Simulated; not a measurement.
# Simulated STM of 1 layer of BaO on Fe(100)

Wanted: filled- and empty-state images of 1 layer of BaO on Fe(100).

Main program and level: unnamed code; plane-wave DFT, PBE-D3(BJ), built-in PAW, in the first sound run; inputs show where later runs differ.

Report form: the programs' logs are mostly left out.

## 1. Set-up

The cell holds 10 atoms: 8 Fe, 1 O and 1 Ba. Its edges and angles: a = 3.917 Å, b = 3.917 Å, c = 23.905 Å, α = 90.0°, β = 90.0°, γ = 90.0°. Vacuum lies along c.

## 2. Relaxing the slab

The structure is relaxed first, because levels and dipoles at a surface follow the positions of the outer atoms.

input.yaml reads:

```yaml
crystal:
  lattice:
    - [3.91737157, 0.0, 0.0]
    - [0.0, 3.91737157, 0.0]
    - [0.0, 0.0, 23.905]
  atoms:
    - { symbol: Fe, position: [0.0, 0.5, 0.3555741477], spin: 2.5 }
    - { symbol: Fe, position: [0.5, 0.0, 0.3555741477], spin: 2.5 }
    - { symbol: Fe, position: [0.0, 0.0, 0.4156034302], spin: 2.5 }
    - { symbol: Fe, position: [0.5, 0.5, 0.4156034302], spin: 2.5 }
    - { symbol: Fe, position: [0.0, 0.5, 0.4756327128], spin: 2.5 }
    - { symbol: Fe, position: [0.5, 0.0, 0.4756327128], spin: 2.5 }
    - { symbol: Fe, position: [0.0, 0.0, 0.5356619954], spin: 2.5 }
    - { symbol: Fe, position: [0.5, 0.5, 0.5356619954], spin: 2.5 }
    - { symbol: O, position: [0.5, 0.5, 0.6444258523] }
    - { symbol: Ba, position: [0.0, 0.0, 0.6444258523] }
magnetization:
  spin_polarized: true
kpoints:
  mp_grid: { grid: [7, 7, 1] }
hamiltonian:
  xc: pbe
  dispersion: d3bj
scf:
  occupations: { method: fermi_dirac, width: 0.1 }
  convergence: { dr2_threshold: 1.0e-08 }
efield:
  axis: 3
  dipole_correction: true
  ramp_position: 0.97
  ramp_width: 0.06
relax:
  f_tol: 0.015
  max_steps: 90
  constraints: [{ sites: [0, 1, 2, 3] }]
output:
  write_potential: true
  write_density: true
  volumetric_format: npy
```

On the command line:

```console
$ dft run input.yaml --threads 4 --pin off --max-ram 6144MiB --backend cpu --events-out ev --progress --plain --runs-dir out
```

Run time: 3 min. Hardware: 4 threads of Intel Xeon Platinum 8488C (Sapphire Rapids), shared host; peak memory 1.4 GiB; 11 min of CPU time.

Step by step:

```tsv
step	energy less that of the first step (eV)	largest force component (eV/Å)
1	0.0000	2.0312
2	-0.4988	2.1045
3	-0.9159	1.0586
4	-0.5056	5.2650
5	-0.9964	0.3197
6	-1.0004	0.1672
7	-1.0028	0.0250
8	-1.0029	0.0034
```

Relaxation step 4 was tried and not accepted.

The run keeps the 8 symmetry operations that it works with, so distortions that break them were not tested.

The atoms that moved most (Å):

```tsv
atom	dx	dy	dz	length
Fe8	0.000	0.000	0.404	0.404
O9	0.000	0.000	-0.303	0.303
Fe7	0.000	0.000	-0.109	0.109
Fe5	0.000	0.000	0.056	0.056
Fe6	0.000	0.000	0.056	0.056
Ba10	0.000	0.000	0.033	0.033
```

The relaxed structure:

```cif
data_structure
_symmetry_space_group_name_H-M 'P 1'
_symmetry_Int_Tables_number 1
_cell_length_a 3.9174
_cell_length_b 3.9174
_cell_length_c 23.9050
_cell_angle_alpha 90.000
_cell_angle_beta 90.000
_cell_angle_gamma 90.000
_cell_volume 366.84
loop_
_atom_site_label
_atom_site_type_symbol
_atom_site_fract_x
_atom_site_fract_y
_atom_site_fract_z
_atom_site_occupancy
Fe1 Fe 0.00000 0.50000 0.35557 1
Fe2 Fe 0.50000 0.00000 0.35557 1
Fe3 Fe 0.00000 0.00000 0.41560 1
Fe4 Fe 0.50000 0.50000 0.41560 1
Fe5 Fe 0.00000 0.50000 0.47796 1
Fe6 Fe 0.50000 0.00000 0.47796 1
Fe7 Fe 0.00000 0.00000 0.53112 1
Fe8 Fe 0.50000 0.50000 0.55254 1
O9 O 0.50000 0.50000 0.63174 1
Ba10 Ba 0.00000 0.00000 0.64582 1
```

Numbers from this step:

| Item | Value |
| --- | --- |
| energy at zero smearing | -42361.0053 eV |
| total moment | 20.88 μB |
| work function, upper face | 2.288 eV |
| work function, lower face | 3.973 eV |
| dipole along the normal | 0.1429 e·Å |
| step between the vacuum levels | -1.685 eV |

Site moment by atom:

```tsv
atom	site moment (μB)
Fe1	2.89
Fe2	2.89
Fe3	2.34
Fe4	2.34
Fe5	2.37
Fe6	2.37
Fe7	2.29
Fe8	2.70
O9	0.10
Ba10	0.02
```

The relaxation took 8 steps and lowered the energy by 1.0 eV; the largest force on the free atoms ends at 0.0034 eV/Å.

The work function of the upper face is 2.29 eV.

## 3. Images and spectra

This step: plane-wave DFT, PBE-D3(BJ), built-in PAW; Tersoff-Hamann images.

In the Tersoff-Hamann model the current follows the density of the states between the Fermi level and the bias, at the tip's place. That density is a faint tail, so the mesh is dense, empty bands are added and converged tightly, and narrow windows give the spectrum.

input.yaml reads:

```yaml
crystal:
  lattice:
    - [3.91737157, 0.0, 0.0]
    - [0.0, 3.91737157, 0.0]
    - [0.0, 0.0, 23.905]
  atoms:
    - { symbol: Fe, position: [0.0, 0.5, 0.3555741477], spin: 2.5 }
    - { symbol: Fe, position: [0.5, 0.0, 0.3555741477], spin: 2.5 }
    - { symbol: Fe, position: [0.0, 0.0, 0.4156034302], spin: 2.5 }
    - { symbol: Fe, position: [0.5, 0.5, 0.4156034302], spin: 2.5 }
    - { symbol: Fe, position: [0.0, 0.5, 0.4779584682], spin: 2.5 }
    - { symbol: Fe, position: [0.5, 0.0, 0.4779584682], spin: 2.5 }
    - { symbol: Fe, position: [0.0, 0.0, 0.531118397], spin: 2.5 }
    - { symbol: Fe, position: [0.5, 0.5, 0.5525439685], spin: 2.5 }
    - { symbol: O, position: [0.5, 0.5, 0.6317400248] }
    - { symbol: Ba, position: [0.0, 0.0, 0.6458156368] }
magnetization:
  spin_polarized: true
kpoints:
  mp_grid: { grid: [16, 16, 1] }
hamiltonian:
  xc: pbe
  dispersion: d3bj
scf:
  occupations: { method: fermi_dirac, width: 0.05 }
  convergence: { dr2_threshold: 1.0e-09 }
  n_extra_bands: 22
efield:
  axis: 3
  dipole_correction: true
  ramp_position: 0.97
  ramp_width: 0.06
output:
  band_densities:
    - { e_range: [-0.05, 0] }
    - { e_range: [-0.4, 0] }
    - { e_range: [-1.2, 0] }
    - { e_range: [0, 0.05] }
    - { e_range: [0, 0.4] }
    - { e_range: [0, 1.2] }
    - { e_range: [-2.0, -1.8] }
    - { e_range: [-1.8, -1.6] }
    - { e_range: [-1.6, -1.4] }
    - { e_range: [-1.4, -1.2] }
    - { e_range: [-1.2, -1.0] }
    - { e_range: [-1.0, -0.8] }
    - { e_range: [-0.8, -0.6] }
    - { e_range: [-0.6, -0.4] }
    - { e_range: [-0.4, -0.2] }
    - { e_range: [-0.2, 0.0] }
    - { e_range: [0.0, 0.2] }
    - { e_range: [0.2, 0.4] }
    - { e_range: [0.4, 0.6] }
    - { e_range: [0.6, 0.8] }
    - { e_range: [0.8, 1.0] }
    - { e_range: [1.0, 1.2] }
    - { e_range: [1.2, 1.4] }
    - { e_range: [1.4, 1.6] }
    - { e_range: [1.6, 1.8] }
    - { e_range: [1.8, 2.0] }
  band_residual_tolerance: 0.0001
  dos: { projected: true, e_range: [-5, 4] }
  write_potential: true
  write_density: true
  volumetric_format: npy
```

It took 3.7 min on 4 threads; peak memory 3.2 GiB; 14 min of CPU time.

Numbers from this step:

* energy at zero smearing: -42361.0051 eV
* total moment: 21.04 μB
* work function, upper face: 2.289 eV
* work function, lower face: 3.968 eV
* dipole along the normal: 0.1424 e·Å
* decay constant at -0.05 V: 0.6126 Å⁻¹
* decay constant at -0.4 V: 0.5968 Å⁻¹
* decay constant at -1.2 V: 0.6094 Å⁻¹
* decay constant at +0.05 V: 0.6057 Å⁻¹
* decay constant at +0.4 V: 0.6150 Å⁻¹
* decay constant at +1.2 V: 0.5130 Å⁻¹
* step between the vacuum levels: -1.679 eV

Tip height over the top atom over a1 and a2. Constant current at the density 3.911e-04 e/Å^3, sample bias +0.4 V, tip polarisation 0.4 along the up spin.

Ten even steps from '_' (4.44 Å) to '@' (4.57 Å):
```
@@@@@@@@%%%%####**++++++========++++++**####%%%%@@@@@@
@@@@@@@@%%%%##****++++============++++****##%%%%@@@@@@
@@@@@@%%%%####**++++================++++**####%%%%@@@@
%%%%%%%%####****++======--------======++****####%%%%%%
%%%%%%####****++++==----------------==++++****####%%%%
########****++++==----::::::::::::----==++++****######
####******++++==----::::::::::::::::----==++++******##
******++++++==----::::............::::----==++++++****
++++++++====----::::................::::----====++++++
++++++====----::::......________......::::----====++++
++++======--::::......____________......::::--======++
========----::::....________________....::::----======
========----::::....________________....::::----======
========----::::....________________....::::----======
========----::::....________________....::::----======
++++======--::::......____________......::::--======++
++++++====----::::......________......::::----====++++
++++++++====----::::................::::----====++++++
******++++++==----::::............::::----==++++++****
####******++++==----::::::::::::::::----==++++******##
########****++++==----::::::::::::----==++++****######
%%%%%%####****++++==----------------==++++****####%%%%
%%%%%%%%####****++======--------======++****####%%%%%%
@@@@@@%%%%####**++++================++++**####%%%%@@@@
@@@@@@@@%%%%##****++++============++++****##%%%%@@@@@@
@@@@@@@@%%%%####**++++++========++++++**####%%%%@@@@@@
@@@@@@@@%%%%####**++++++========++++++**####%%%%@@@@@@
```
Columns: a1 from 0 to 0.963; rows upwards: a2 from 0 to 0.963.

Tip height over the top atom over a1 and a2. Constant current at the density 1.017e-02 e/Å^3, sample bias +1.2 V.

Ten even steps from '_' (2.47 Å) to '@' (3.23 Å):
```
@@@@@@@@@@@@%%%%%%######********######%%%%%%@@@@@@@@@@
@@@@@@@@@@@@%%%%######************######%%%%@@@@@@@@@@
@@@@@@@@@@%%%%%%####****************####%%%%%%@@@@@@@@
@@@@@@@@%%%%%%######******++++******######%%%%%%@@@@@@
@@@@@@%%%%%%######****++++++++++++****######%%%%%%@@@@
%%%%%%%%%%######****++++++====++++++****######%%%%%%%%
%%%%%%%%######****++++============++++****######%%%%%%
%%%%########****++++====--------====++++****########%%
##########****++++==------::::------==++++****########
######******++++==----::::....::::----==++++******####
####******++++====--::::........::::--====++++******##
**********++++==----::..________..::----==++++********
********++++====--::....________....::--====++++******
********++++====--::....________....::--====++++******
**********++++==----::..________..::----==++++********
####******++++====--::::........::::--====++++******##
######******++++==----::::....::::----==++++******####
##########****++++==------::::------==++++****########
%%%%########****++++====--------====++++****########%%
%%%%%%%%######****++++============++++****######%%%%%%
%%%%%%%%%%######****++++++====++++++****######%%%%%%%%
@@@@@@%%%%%%######****++++++++++++****######%%%%%%@@@@
@@@@@@@@%%%%%%######******++++******######%%%%%%@@@@@@
@@@@@@@@@@%%%%%%####****************####%%%%%%@@@@@@@@
@@@@@@@@@@@@%%%%######************######%%%%@@@@@@@@@@
@@@@@@@@@@@@%%%%%%######********######%%%%%%@@@@@@@@@@
@@@@@@@@@@@@%%%%%%######********######%%%%%%@@@@@@@@@@
```
Columns: a1 from 0 to 0.963; rows upwards: a2 from 0 to 0.963.

Tip height over the top atom over a1 and a2. Constant current at the density 1.029e-02 e/Å^3, sample bias +1.2 V, tip polarisation 0.4 along the up spin.

Ten even steps from '_' (2.50 Å) to '@' (3.22 Å):
```
@@@@@@@@@@@@%%%%######************######%%%%@@@@@@@@@@
@@@@@@@@@@@@%%%%######************######%%%%@@@@@@@@@@
@@@@@@@@@@%%%%%%####****************####%%%%%%@@@@@@@@
@@@@@@@@%%%%%%####******++++++++******####%%%%%%@@@@@@
@@@@@@%%%%%%####******++++++++++++******####%%%%%%@@@@
%%%%%%%%%%######****++++========++++****######%%%%%%%%
%%%%%%%%######****++++============++++****######%%%%%%
%%########******++======--------======++******########
########******++====----::::::::----====++******######
######******++++==----::::....::::----==++++******####
**********++++====--::............::--====++++********
********++++====--::::..________..::::--====++++******
********++++====--::....________....::--====++++******
********++++====--::....________....::--====++++******
********++++====--::::..________..::::--====++++******
**********++++====--::............::--====++++********
######******++++==----::::....::::----==++++******####
########******++====----::::::::----====++******######
%%########******++======--------======++******########
%%%%%%%%######****++++============++++****######%%%%%%
%%%%%%%%%%######****++++========++++****######%%%%%%%%
@@@@@@%%%%%%####******++++++++++++******####%%%%%%@@@@
@@@@@@@@%%%%%%####******++++++++******####%%%%%%@@@@@@
@@@@@@@@@@%%%%%%####****************####%%%%%%@@@@@@@@
@@@@@@@@@@@@%%%%######************######%%%%@@@@@@@@@@
@@@@@@@@@@@@%%%%######************######%%%%@@@@@@@@@@
@@@@@@@@@@@@%%%%%%####************####%%%%%%@@@@@@@@@@
```
Columns: a1 from 0 to 0.963; rows upwards: a2 from 0 to 0.963.

Tip height over the top atom over a1 and a2. Constant current at the density 2.454e-03 e/Å^3, sample bias +1.2 V, tip polarisation 0.4 along the up spin.

Ten even steps from '_' (4.45 Å) to '@' (4.55 Å):
```
@@@@@@@@%%%%####**++++============++++**####%%%%@@@@@@
@@@@@@@@%%%%##****++++============++++****##%%%%@@@@@@
@@@@@@%%%%####**++++======----======++++**####%%%%@@@@
%%%%%%%%####****++====------------====++****####%%%%%%
%%%%%%####****++====------::::------====++****####%%%%
########****++====----::::::::::::----====++****######
####******++====----::::::....::::::----====++******##
******++++====----::::............::::----====++++****
++++++++====----::::....________....::::----====++++++
++++++====----::::....____________....::::----====++++
========----::::....________________....::::----======
========----::::..____________________..::::----======
======----::::....____________________....::::----====
======----::::....____________________....::::----====
========----::::..____________________..::::----======
========----::::....________________....::::----======
++++++====----::::....____________....::::----====++++
++++++++====----::::....________....::::----====++++++
******++++====----::::............::::----====++++****
####******++====----::::::....::::::----====++******##
########****++====----::::::::::::----====++****######
%%%%%%####****++====------::::------====++****####%%%%
%%%%%%%%####****++====------------====++****####%%%%%%
@@@@@@%%%%####**++++======----======++++**####%%%%@@@@
@@@@@@@@%%%%##****++++============++++****##%%%%@@@@@@
@@@@@@@@%%%%####**++++============++++**####%%%%@@@@@@
@@@@@@@@%%%%####**++++============++++**####%%%%@@@@@@
```
Columns: a1 from 0 to 0.963; rows upwards: a2 from 0 to 0.963.

(Continued in part 2 of 2.)

[Logs are printed without paths, hosts, clocks, repeated set-up lines and the standing remarks that a program may print on its own settings, such as how far it seeks lower states.]

[Hosts, paths, dates, database ids (printed as entryN), source tags and the programs' standing remarks are cut or masked in the printed files.]
